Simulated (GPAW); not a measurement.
Records of electronic-structure calculations.

```
Screening of a field by Y2CS2 MXene monolayer
1.0
     3.84829    0.00000    0.00000
    -1.92414    3.33272    0.00000
     0.00000    0.00000   23.74870
S Y C
2 2 1
Direct
  0.33333 0.66667 0.37897
  0.66667 0.33333 0.62103
  0.66667 0.33333 0.43844
  0.33333 0.66667 0.56156
  0.00000 0.00000 0.50000
# method: GPAW, PAW setups; slab in vacuum (and 2 further levels or steps)
# program: GPAW 26.7.0
# settings of one run: mode pw, cutoff 500 eV, PBE, k mesh (9, 9), fermi-dirac smearing, smearing width 0.05 eV, nbands 160, dipole on, probe 6.8 Å, vac 9 Å
# cost: 10 runs, 40 min in all on 1 thread of Arm Neoverse V1, shared host (the runs of this entry)
# notes: The layer’s cell and atoms come from the relaxation; spin-orbit coupling and temperature are left out.
# work function, upper and lower face: 6.693 and 6.702 eV
# dipole along the normal: 6.5e-4 e Å
# induced dipole per field: 0.535 e Å per V/Å
# out-of-plane polarisability per area, α/(ε0 A): 7.55 Å
```

[Logs are printed without paths, hosts, clocks, repeated set-up lines and the standing remarks that a program may print on its own settings, such as how far it seeks lower states.]

[Hosts, paths, dates, database ids (printed as entryN), source tags and the programs' standing remarks are cut or masked in the printed files.]
